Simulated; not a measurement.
**Electroresistance of Pt/BeO/Rh**

Both polarities of the barrier in Pt/BeO/Rh, relaxed and compared. The lower electrode is Pt fcc(111), the upper one Rh fcc(111); the barrier is BeO wurtzite(0001) (whole bilayers). In the first transport cell, after relaxation, the nearest pair of electrode and barrier is Pt–O at 2.21 Å, along the normal, at the lower face and Rh–Be at 2.49 Å, along the normal, at the upper one. All share a net of side 2.807 Å, which strains the lower electrode by +0.0 %, the upper one by +3.6 % and the barrier by +3.6 %, against typed lattice constants near PBE's. The first steps treat the bulk electrodes alone.

Method: PBE DFT, plane waves, PAW files, in the first sound run; inputs show where later runs differ.

## Step 1: The starting structure

The structure is cubic, space group Fm-3m (No. 225). The conventional cell has a = 3.970 Å, b = 3.970 Å, c = 3.970 Å, α = 90.00°, β = 90.00°, γ = 90.00°. Nearest to Pt lie 12 Pt at 2.81 Å.

## Step 2: The strained electrode, electrode Pt fcc(111)

The electrode is held to the junction's net and relaxed along the normal; its spacing is used for the ideal lead layers.

input.yaml

```yaml
crystal:
  lattice:
    - [2.807, 0.0, 0.0]
    - [-1.4035, 2.4309333084, 0.0]
    - [0.0, 0.0, 6.8766085047]
  atoms:
    - { symbol: Pt, position: [0.0, 0.0, 0.0] }
    - { symbol: Pt, position: [0.3333333333, 0.6666666667, 0.3333333333] }
    - { symbol: Pt, position: [0.6666666667, 0.3333333333, 0.6666666667] }
kpoints:
  mp_grid: { grid: [18, 18, 5] }
scf:
  occupations: { method: fermi_dirac, width: 0.1 }
  max_iter: 150
hamiltonian:
  xc: pbe
relax:
  f_tol: 0.01
  max_steps: 40
  cell: { fix: [a, b, angles] }
```

Command:

```console
$ dft run input.yaml --threads 4 --pin off --max-ram 12288MiB --backend cpu --events-out ev --progress --plain --runs-dir out
```

Numbers of over 12 decimals in the logs are rounded to 6 here.

The log of the run:

```text
Engine: dft, x86_64-unknown-linux-gnu
Pseudopotentials: kind: paw
Pseudopotential: Pt, paw, valence charge 18, recommended cutoff 420 eV (normal), Pt.paw
Functional definition: PBE
  parameter kappa = 0.804
  parameter beta = 0.066725
  exchange = pbe_x(kappa = kappa, mu = beta*pi^2/3)
  correlation = pbe_c(beta = beta)
Crystal: 3 atoms, lattice volume = 46.923 Å³
Basis set: ecut = 420 eV, 947 PW (Γ), exchange–correlation on 40×40×96 points (8 copies of the dense FFT grid, shifted against one another)
Bands: 33, of which v1, the nominal top of the filled ones, is band 27 counted from 1 (26 counted from 0)
Symmetry: 36 space group operations
Space group: R-3m (ITA 166), of the structure as read, at distance tolerance 3.6e-5 Å
k-points: 165 of 1620
Non-local potential: Pt, projectors of the file, l = 0: 3, l = 1: 2, l = 2: 2, l = 3: 1
PAW form: soft (Blöchl's): semilocal exchange-correlation on the pseudo side does not see the compensation charge
PAW one-centre angular grid: Pt, 590 points (default); XC on 64 Gauss nodes
Initial density: superposition of atomic densities (neutral atoms: chi_scale 0, normalization atom), corrected by the library's trained network
Initial wavefunctions: pseudopotential atomic-orbital guess
Functional: x = pbe(κ = 0.804, μ = 0.219515), c = pbe(β = 0.066725)
SCF iter   1: F=—  HF=-37569.130196 eV  |F-HF|=—  |Δ(HF+E_count)|=         —  Δρ=2.91e-3  dr2=6.48e-4  ethr=1.77e-3  ⟨swp⟩=5.2  Hψ=18990  notcnv=0
preconditioner: auto → Kerker (q_TF=auto, 2.793 Å⁻¹)  [metal: Δε(μ)=0.003 eV  Ē_g=9.155 eV  σ=0.100 eV  W_gap=0.01  n_scr=24 (ndim 8)  ℏωp=29.7 eV  f_vac=0.000  D(μ)=5.55/eV (n_scr^D=82)]
SCF iter   2: F=—  HF=-37569.133759 eV  |F-HF|=—  |Δ(HF+E_count)|=   3.56e-3  Δρ=1.64e-3  dr2=2.18e-4  ethr=1.20e-6  ⟨swp⟩=2.8  Hψ=11771  notcnv=0
SCF iter   3: F=—  HF=-37569.134284 eV  |F-HF|=—  |Δ(HF+E_count)|=   5.25e-4  Δρ=1.14e-4  dr2=1.77e-6  ethr=4.04e-7  ⟨swp⟩=2.0  Hψ=7916  notcnv=0
SCF iter   4: F=—  HF=-37569.134265 eV  |F-HF|=—  |Δ(HF+E_count)|=   1.85e-5  Δρ=5.17e-5  dr2=5.01e-7  ethr=3.28e-9  ⟨swp⟩=1.1  Hψ=5562  notcnv=0
iter 5 did not close the SCF: its close was put off for the readings that it lacked (scf_convergence_deferred on its scf_iter line)
SCF iter   5: F=-37569.134266 eV  HF=-37569.134266 eV  |F-HF|=2.16e-9  |Δ(HF+E_count)|=   3.57e-7  Δρ=6.75e-6  dr2=2.11e-8  ethr=9.28e-10  ⟨swp⟩=2.0  Hψ=6978  notcnv=0
SCF iter   6: F=-37569.134266 eV  HF=-37569.134266 eV  |F-HF|=4.37e-10  |Δ(HF+E_count)|=   1.03e-9  Δρ=3.28e-6  dr2=3.58e-9  ethr=3.92e-11  ⟨swp⟩=2.0  Hψ=17219  notcnv=0
SCF 1 converged in 6 iterations: F = -37569.134266 eV  dr2 = 3.58e-9
  greatest PAW one-centre occupation: 1.000 electrons in one spin orbital (limit 2), on the Pt atom at site 2 (counted from 0), in its partial waves of l = 0
relax step   1: F+E_penalty+E_count = -37569.13426560 eV  Δ(F+E_penalty+E_count) = +0.000e0 eV  max|allowed force component| = 2.120e-27 eV/Å  Δτ_max = 0.0000 Å  P = +0.408 GPa  Ω = 46.923 Å³  fix = [a, b, alpha, beta, gamma]  reactions: a +0.453, b +0.453 GPa  (6 SCF iters, dr2 threshold 1.00e-7 eV, accepted)
Crystal: 3 atoms, lattice volume = 47.005 Å³
Initial density: handed on by an earlier stage of this run
Initial wavefunctions: those handed on with the density
iter 1 solved again at ethr=1.10e-7 eV; its pass at ethr=3.10e-3 eV (dr2=5.94e-5 eV) is discarded
SCF iter   1: F=—  HF=-37569.134261 eV  |F-HF|=—  |Δ(HF+E_count)|=         —  Δρ=4.23e-4  dr2=2.71e-5  ethr=1.10e-7  ⟨swp⟩=2.4  Hψ=23073  notcnv=0
preconditioner: auto → Kerker (q_TF=auto, 2.792 Å⁻¹)  [metal: Δε(μ)=0.009 eV  Ē_g=9.139 eV  σ=0.100 eV  W_gap=0.02  n_scr=24 (ndim 8)  ℏωp=29.7 eV  f_vac=0.000  D(μ)=5.56/eV (n_scr^D=82)]
SCF iter   2: F=—  HF=-37569.134240 eV  |F-HF|=—  |Δ(HF+E_count)|=   2.11e-5  Δρ=1.99e-4  dr2=5.96e-6  ethr=5.01e-8  ⟨swp⟩=1.0  Hψ=5446  notcnv=0
iter 3 did not close the SCF: its close was put off for the readings that it lacked (scf_convergence_deferred on its scf_iter line)
SCF iter   3: F=-37569.134239 eV  HF=-37569.134239 eV  |F-HF|=2.06e-8  |Δ(HF+E_count)|=   1.36e-6  Δρ=2.64e-5  dr2=1.64e-7  ethr=1.10e-8  ⟨swp⟩=1.7  Hψ=7172  notcnv=0
iter 4 did not close the SCF: its close was put off for the readings that it lacked (scf_convergence_deferred on its scf_iter line)
SCF iter   4: F=-37569.134239 eV  HF=-37569.134239 eV  |F-HF|=9.31e-10  |Δ(HF+E_count)|=   1.99e-9  Δρ=4.58e-6  dr2=4.43e-9  ethr=3.03e-10  ⟨swp⟩=2.2  Hψ=8370  notcnv=0
iter 5 did not close the SCF: its close was put off for the readings that it lacked (scf_convergence_deferred on its scf_iter line)
SCF iter   5: F=-37569.134239 eV  HF=-37569.134239 eV  |F-HF|=8.73e-11  |Δ(HF+E_count)|=  8.51e-10  Δρ=1.37e-6  dr2=4.87e-10  ethr=8.20e-12  ⟨swp⟩=2.0  Hψ=8045  notcnv=0
SCF iter   6: F=-37569.134239 eV  HF=-37569.134239 eV  |F-HF|=4.37e-11  |Δ(HF+E_count)|=  1.46e-10  Δρ=2.92e-7  dr2=3.02e-11  ethr=1.00e-12  ⟨swp⟩=1.0  Hψ=13918  notcnv=0
SCF 2 converged in 6 iterations: F = -37569.134239 eV  dr2 = 3.02e-11
relax step   2: F+E_penalty+E_count = -37569.13423888 eV  Δ(F+E_penalty+E_count) = +2.672e-5 eV  max|allowed force component| = 4.166e-28 eV/Å  Δτ_max = 0.0000 Å  P = -0.021 GPa  Ω = 47.005 Å³  energy of the carried Pulay correction = -3.653e-5 eV  fix = [a, b, alpha, beta, gamma]  reactions: a +0.107, b +0.107 GPa  (6 SCF iters, dr2 threshold 2.52e-7 eV, accepted)
Crystal: 3 atoms, lattice volume = 46.967 Å³
iter 1 solved again at ethr=2.44e-8 eV; its pass at ethr=3.10e-3 eV (dr2=1.32e-5 eV) is discarded
SCF iter   1: F=—  HF=-37569.134306 eV  |F-HF|=—  |Δ(HF+E_count)|=         —  Δρ=1.97e-4  dr2=5.87e-6  ethr=2.44e-8  ⟨swp⟩=2.4  Hψ=23080  notcnv=0
preconditioner: auto → Kerker (q_TF=auto, 2.792 Å⁻¹)  [metal: Δε(μ)=0.006 eV  Ē_g=9.147 eV  σ=0.100 eV  W_gap=0.01  n_scr=24 (ndim 8)  ℏωp=29.7 eV  f_vac=0.000  D(μ)=5.56/eV (n_scr^D=82)]
SCF iter   2: F=—  HF=-37569.134289 eV  |F-HF|=—  |Δ(HF+E_count)|=   1.63e-5  Δρ=9.23e-5  dr2=1.28e-6  ethr=1.09e-8  ⟨swp⟩=1.0  Hψ=5446  notcnv=0
iter 3 did not close the SCF: its close was put off for the readings that it lacked (scf_convergence_deferred on its scf_iter line)
SCF iter   3: F=-37569.134289 eV  HF=-37569.134289 eV  |F-HF|=4.86e-9  |Δ(HF+E_count)|=   2.93e-7  Δρ=1.25e-5  dr2=3.67e-8  ethr=2.38e-9  ⟨swp⟩=1.7  Hψ=7082  notcnv=0
iter 4 did not close the SCF: its close was put off for the readings that it lacked (scf_convergence_deferred on its scf_iter line)
SCF iter   4: F=-37569.134289 eV  HF=-37569.134289 eV  |F-HF|=2.18e-10  |Δ(HF+E_count)|=  1.02e-10  Δρ=2.15e-6  dr2=1.03e-9  ethr=6.80e-11  ⟨swp⟩=2.2  Hψ=8294  notcnv=0
iter 5 did not close the SCF: its close was put off for the readings that it lacked (scf_convergence_deferred on its scf_iter line)
SCF iter   5: F=-37569.134289 eV  HF=-37569.134289 eV  |F-HF|=0.00e0  |Δ(HF+E_count)|=  1.96e-10  Δρ=6.42e-7  dr2=1.15e-10  ethr=1.90e-12  ⟨swp⟩=1.9  Hψ=8032  notcnv=0
SCF iter   6: F=-37569.134289 eV  HF=-37569.134289 eV  |F-HF|=2.18e-11  |Δ(HF+E_count)|=  7.28e-12  Δρ=1.40e-7  dr2=7.24e-12  ethr=1.00e-12  ⟨swp⟩=1.0  Hψ=11550  notcnv=0
SCF 3 converged in 6 iterations: F = -37569.134289 eV  dr2 = 7.24e-12
relax step   3: F+E_penalty+E_count = -37569.13428917 eV  Δ(F+E_penalty+E_count) = -5.029e-5 eV  max|allowed force component| = 5.945e-28 eV/Å  Δτ_max = 0.0000 Å  P = +0.178 GPa  Ω = 46.967 Å³  energy of the carried Pulay correction = -1.950e-5 eV  fix = [a, b, alpha, beta, gamma]  reactions: a +0.268, b +0.268 GPa  (6 SCF iters, dr2 threshold 1.92e-7 eV, accepted)
Initial wavefunctions: pseudopotential atomic-orbital guess (no wavefunctions were taken with the density)
iter 1 solved again at ethr=7.79e-9 eV; its pass at ethr=3.10e-3 eV (dr2=4.21e-6 eV) is discarded
SCF iter   1: F=—  HF=-37569.134326 eV  |F-HF|=—  |Δ(HF+E_count)|=         —  Δρ=3.56e-6  dr2=1.03e-9  ethr=7.79e-9  ⟨swp⟩=3.6  Hψ=35420  notcnv=0
preconditioner: auto → Kerker (q_TF=auto, 2.792 Å⁻¹)  [metal: Δε(μ)=0.007 eV  Ē_g=9.147 eV  σ=0.100 eV  W_gap=0.02  n_scr=24 (ndim 8)  ℏωp=29.7 eV  f_vac=0.000  D(μ)=5.56/eV (n_scr^D=82)]
SCF iter   2: F=—  HF=-37569.134311 eV  |F-HF|=—  |Δ(HF+E_count)|=   1.52e-5  Δρ=1.76e-6  dr2=2.36e-10  ethr=1.90e-12  ⟨swp⟩=2.7  Hψ=10979  notcnv=0
iter 3 did not close the SCF: its close was put off for the readings that it lacked (scf_convergence_deferred on its scf_iter line)
SCF iter   3: F=-37569.134311 eV  HF=-37569.134311 eV  |F-HF|=1.46e-11  |Δ(HF+E_count)|=  8.73e-11  Δρ=2.45e-7  dr2=6.34e-12  ethr=1.00e-12  ⟨swp⟩=2.0  Hψ=9876  notcnv=0
iter 4 did not close the SCF: its close was put off for the readings that it lacked (scf_convergence_deferred on its scf_iter line)
SCF iter   4: F=-37569.134311 eV  HF=-37569.134311 eV  |F-HF|=1.46e-11  |Δ(HF+E_count)|=  1.46e-11  Δρ=6.36e-8  dr2=6.47e-13  ethr=1.00e-12  ⟨swp⟩=1.0  Hψ=5445  notcnv=0
iter 5 did not close the SCF: its close was put off for the readings that it lacked (scf_convergence_deferred on its scf_iter line)
SCF iter   5: F=-37569.134311 eV  HF=-37569.134311 eV  |F-HF|=7.28e-12  |Δ(HF+E_count)|=    0.00e0  Δρ=1.41e-8  dr2=4.98e-14  ethr=1.00e-12  ⟨swp⟩=1.0  Hψ=5445  notcnv=0
iter 6 did not close the SCF: its close was put off for the readings that it lacked (scf_convergence_deferred on its scf_iter line)
SCF iter   6: F=-37569.134311 eV  HF=-37569.134311 eV  |F-HF|=1.46e-11  |Δ(HF+E_count)|=  1.46e-11  Δρ=3.03e-9  dr2=2.58e-15  ethr=1.00e-12  ⟨swp⟩=1.0  Hψ=5445  notcnv=0
SCF iter   7: F=-37569.134311 eV  HF=-37569.134311 eV  |F-HF|=1.46e-11  |Δ(HF+E_count)|=    0.00e0  Δρ=6.99e-10  dr2=1.14e-16  ethr=1.00e-12  ⟨swp⟩=2.0  Hψ=14020  notcnv=0
SCF 4 converged in 7 iterations: F = -37569.134311 eV  dr2 = 1.14e-16
relax step   4: F+E_penalty+E_count = -37569.13431112 eV  Δ(F+E_penalty+E_count) = -2.195e-5 eV  max|allowed force component| = 1.470e-29 eV/Å  Δτ_max = 0.0000 Å  P = +0.177 GPa  Ω = 46.967 Å³  fix = [a, b, alpha, beta, gamma]  reactions: a +0.267, b +0.267 GPa  stress off target by 2.18e-3 GPa on what of the cell is left free  SCF on the basis re-selected at this cell (its energy is not comparable with the rows above)  (7 SCF iters)
basis re-selected at this cell: Δ(F+E_penalty+E_count) = -2.195e-5 eV, ΔP = -0.001 GPa vs the last step (what re-selecting the basis moved, of the pressure what is left beyond the Pulay correction that the steps carried, after the strain that the cell walked since its last selection, with what the two solves' SCF thresholds leave and, on support functions, any second-order correction that the steps lacked; it is no m [...]
SCF converged after 7 iterations
Free energy (F): -37569.134311 eV
Harris-Foulkes:  -37569.134311 eV  (|F-HF|=1.46e-11)
Internal energy: -37568.959623 eV  (E = F + TS)
E sigma→0 (E₀):  -37569.046967 eV
Entropy (-TS):   -0.174688 eV (-58.229 meV/atom)
Fermi energy:    22.271218 eV
--- Per-component energies (eV) ---
  E_band       = -436.961930
  E_kinetic    = 1910.992480
  E_local      = -4531.414581  (includes V_loc(G=0)·N_el)
  E_nonlocal   = 599.465682
  E_hartree    = 1678.309199
  E_xc         = -784.765446
  E_vxc        = -907.753655  (∫ρ·V_xc dr)
  E_paw        = -28361.696583  (= ΣΔE_a)
  E_vpaw       = -864.870866  (= ΣTr[D̂ρ^β])
  E_aug_tail   = 0.000610  (compensation charges beyond the density's cutoff)
  E_ewald      = -8079.850986
  E_smearing   = -0.174688  (= −TS)
  E_closure    = 0.000000  (closes the sum)
  Σ components = -37569.134311   (vs F -37569.134311, Δ=0.00e0)
--- Forces (eV/Å), atoms counted from 1 ---
  atom   1  Pt     0.00000000    -0.00000000     0.00000000
  atom   2  Pt    -0.00000000     0.00000000     0.00000000
  atom   3  Pt    -0.00000000     0.00000000     0.00000000
  max |Σ_I F_I| component: 5.75e-29 eV/Å
--- Stress (GPa, compression-positive) ---
        0.267225       0.000000      -0.000000
        0.000000       0.267225      -0.000000
       -0.000000      -0.000000      -0.002181
  P = ⅓ Tr σ = 0.1774 GPa (1.774 kbar)
--- Relaxed structure (3 steps of the walk, 3 accepted, 1 SCFs on fresh bases) ---
  F+E_penalty+E_count = -37569.13431112 eV   max|allowed force component| = 1.470e-29 eV/Å   (the final SCF, on the basis selected at the relaxed cell)
  cell:  # Å, volume = 46.9671 Å³
    - [2.807000, 0, 0]
    - [-1.403500, 2.430933, 0]
    - [0, 0, 6.883013]
  atoms:
    - { symbol: Pt, position: [0, 0, 0] }
    - { symbol: Pt, position: [0.333333, 0.666667, 0.333333] }
    - { symbol: Pt, position: [0.666667, 0.333333, 0.666667] }
```

The job ended after 17 s (4 threads of Intel Xeon Platinum 8259CL at 2.50GHz (Skylake/Cascade Lake), shared host; peak memory 0.56 GiB).

Little changed from the start: no atom moved by 0.005 Å and no cell edge by 0.1 %.

Numbers from this step:

| Quantity | Value |
| --- | --- |
| free energy | -37569.1343 eV |
| Fermi energy | 22.27 eV |
| pressure | 0.1774 GPa |

## Step 3: Layer spacing of the electrode, electrode Rh fcc(111)

System of this step: Rh. Symmetry: R-3m, No. 166, trigonal system. Conventional cell: a = 2.807 Å, b = 2.807 Å, c = 6.464 Å, α = 90.00°, β = 90.00°, γ = 120.00°. Nearest to Rh lie 12 Rh at 2.70 to 2.81 Å.

The electrode is held to the junction's net and relaxed along the normal; its spacing is used for the ideal lead layers.

input.yaml, the sections that differ from step 2:

```yaml
crystal:
  lattice:
    - [2.807, 0.0, 0.0]
    - [-1.4035, 2.4309333084, 0.0]
    - [0.0, 0.0, 6.4643804125]
  atoms:
    - { symbol: Rh, position: [0.0, 0.0, 0.0] }
    - { symbol: Rh, position: [0.3333333333, 0.6666666667, 0.3333333333] }
    - { symbol: Rh, position: [0.6666666667, 0.3333333333, 0.6666666667] }
# kpoints, scf, hamiltonian, relax: as in step 2
```

The log of the run:

```text
[...]
Crystal: 3 atoms, lattice volume = 44.111 Å³
Basis set: ecut = 420 eV, 861 PW (Γ), exchange–correlation on 40×40×90 points (8 copies of the dense FFT grid, shifted against one another)
Bands: 31, of which v1, the nominal top of the filled ones, is band 26 counted from 1 (25 counted from 0)
Symmetry: 36 space group operations
[...]
k-points: 165 of 1620
[...]
SCF iter   1: F=—  HF=-19208.562004 eV  |F-HF|=—  |Δ(HF+E_count)|=         —  Δρ=4.03e-3  dr2=1.47e-3  ethr=1.77e-3  ⟨swp⟩=5.0  Hψ=17121  notcnv=0
[...]
SCF iter   6: F=-19208.564431 eV  HF=-19208.564431 eV  |F-HF|=1.32e-9  |Δ(HF+E_count)|=   2.37e-9  Δρ=5.81e-6  dr2=4.41e-9  ethr=1.96e-10  ⟨swp⟩=4.0  Hψ=16041  notcnv=0
SCF 1 converged in 6 iterations: F = -19208.564431 eV  dr2 = 4.41e-9
[...]
relax step   1: F+E_penalty+E_count = -19208.56443055 eV  Δ(F+E_penalty+E_count) = +0.000e0 eV  max|allowed force component| = 2.386e-27 eV/Å  Δτ_max = 0.0000 Å  P = -8.825 GPa  Ω = 44.111 Å³  fix = [a, b, alpha, beta, gamma]  reactions: a -14.988, b -14.988 GPa  (6 SCF iters, dr2 threshold 1.00e-7 eV, accepted)
Crystal: 3 atoms, lattice volume = 44.674 Å³
Basis set: ecut = 420 eV, 885 PW (Γ), exchange–correlation on 40×40×90 points (8 copies of the dense FFT grid, shifted against one another)
[...]
SCF iter   6: F=-19208.565863 eV  HF=-19208.565863 eV  |F-HF|=3.57e-10  |Δ(HF+E_count)|=   1.28e-9  Δρ=3.19e-6  dr2=1.81e-9  ethr=4.02e-11  ⟨swp⟩=1.9  Hψ=15482  notcnv=0
SCF 2 converged in 6 iterations: F = -19208.565863 eV  dr2 = 1.81e-9
relax step   2: F+E_penalty+E_count = -19208.56586259 eV  Δ(F+E_penalty+E_count) = -1.432e-3 eV  max|allowed force component| = 1.045e-26 eV/Å  Δτ_max = 0.0000 Å  P = -11.736 GPa  Ω = 44.674 Å³  energy of the carried Pulay correction = -3.613e-4 eV  fix = [a, b, alpha, beta, gamma]  reactions: a -16.413, b -16.413 GPa  (6 SCF iters, dr2 threshold 3.00e-7 eV, accepted)
Crystal: 3 atoms, lattice volume = 44.446 Å³
[...]
SCF iter   6: F=-19208.567766 eV  HF=-19208.567766 eV  |F-HF|=2.04e-10  |Δ(HF+E_count)|=   1.59e-9  Δρ=1.81e-6  dr2=5.38e-10  ethr=1.17e-11  ⟨swp⟩=1.0  Hψ=15041  notcnv=0
SCF 3 converged in 6 iterations: F = -19208.567766 eV  dr2 = 5.38e-10
relax step   3: F+E_penalty+E_count = -19208.56776618 eV  Δ(F+E_penalty+E_count) = -1.904e-3 eV  max|allowed force component| = 1.296e-27 eV/Å  Δτ_max = 0.0000 Å  P = -10.597 GPa  Ω = 44.446 Å³  energy of the carried Pulay correction = -2.155e-4 eV  fix = [a, b, alpha, beta, gamma]  reactions: a -15.861, b -15.861 GPa  (6 SCF iters, dr2 threshold 3.00e-7 eV, accepted)
[...]
relax step   4: F+E_penalty+E_count = -19208.56777214 eV  Δ(F+E_penalty+E_count) = -5.962e-6 eV  max|allowed force component| = 1.176e-27 eV/Å  Δτ_max = 0.0000 Å  P = -10.562 GPa  Ω = 44.439 Å³  energy of the carried Pulay correction = -2.110e-4 eV  fix = [a, b, alpha, beta, gamma]  reactions: a -15.844, b -15.844 GPa  (7 SCF iters, dr2 threshold 1.24e-8 eV, accepted)
[...]
SCF iter   8: F=-19208.567989 eV  HF=-19208.567989 eV  |F-HF|=3.64e-12  |Δ(HF+E_count)|=  7.28e-12  Δρ=2.18e-9  dr2=6.19e-16  ethr=1.00e-12  ⟨swp⟩=2.1  Hψ=14439  notcnv=0
SCF 5 converged in 8 iterations: F = -19208.567989 eV  dr2 = 6.19e-16
relax step   5: F+E_penalty+E_count = -19208.56798903 eV  Δ(F+E_penalty+E_count) = -2.169e-4 eV  max|allowed force component| = 1.000e-28 eV/Å  Δτ_max = 0.0000 Å  P = -10.564 GPa  Ω = 44.439 Å³  fix = [a, b, alpha, beta, gamma]  reactions: a -15.846, b -15.846 GPa  stress off target by 1.31e-3 GPa on what of the cell is left free  SCF on the basis re-selected at this cell (its energy is not comparable with the rows above)  (8 SCF iters)
[...]
SCF converged after 8 iterations
Free energy (F): -19208.567989 eV
[...]
Internal energy: -19208.409575 eV  (E = F + TS)
E sigma→0 (E₀):  -19208.488782 eV
Entropy (-TS):   -0.158414 eV (-52.805 meV/atom)
Fermi energy:    20.316002 eV
[...]
--- Stress (GPa, compression-positive) ---
      -15.845551      -0.000000      -0.000000
        0.000000     -15.845551       0.000000
       -0.000000       0.000000      -0.001309
  P = ⅓ Tr σ = -10.5641 GPa (-105.641 kbar)
--- Relaxed structure (4 steps of the walk, 4 accepted, 1 SCFs on fresh bases) ---
[...]
cell:  # Å, volume = 44.4389 Å³
    - [2.807000, 0, 0]
    - [-1.403500, 2.430933, 0]
    - [0, 0, 6.512499]
  atoms:
    - { symbol: Rh, position: [0, 0, 0] }
    - { symbol: Rh, position: [0.333333, 0.666667, 0.333333] }
    - { symbol: Rh, position: [0.666667, 0.333333, 0.666667] }
```

Run time: 18 s. Hardware: 4 threads; peak memory 0.54 GiB; 67 s of CPU time.

The steps of the relaxation:

```csv
step,energy less that of the first step (eV),largest force component (eV/Å),pressure (GPa),volume (Å³)
1,0.0000,0.0000,-8.83,44.11
2,-0.0014,0.0000,-11.74,44.67
3,-0.0033,0.0000,-10.60,44.45
4,-0.0033,0.0000,-10.56,44.44
5*,-0.0036,0.0000,-10.56,44.44
```

Relaxation steps marked * repeat the geometry before them on a plane-wave basis chosen anew for their cell, so energy and pressure can jump there.

Forces are held to the 36 operations that the run works with; a distortion that breaks them can't arise in this run.

```csv
"conventional cell, symmetrised",before,after,change
a (Å),2.807,2.807,-0.0 %
b (Å),2.807,2.807,-0.0 %
c (Å),6.464,6.512,+0.7 %
volume (Å³/atom),14.70,14.81,+0.7 %
```

Final coordinates:

```xyz
3
Lattice="2.8070 0.0000 0.0000 -1.4035 2.4309 0.0000 0.0000 0.0000 6.5125" Properties=species:S:1:pos:R:3 pbc="T T T"
Rh    0.0000    0.0000    0.0000
Rh    0.0000    1.6206    2.1708
Rh    1.4035    0.8103    4.3417
```

This step gave:

```
free energy  : -19208.5680 eV
Fermi energy : 20.32 eV
pressure     : -10.56 GPa
```

[end of part 1 of 6]

[Logs are printed without paths, hosts, clocks, repeated set-up lines and the standing remarks that a program may print on its own settings, such as how far it seeks lower states.]

[Hosts, paths, dates, database ids (printed as entryN), source tags and the programs' standing remarks are cut or masked in the printed files.]
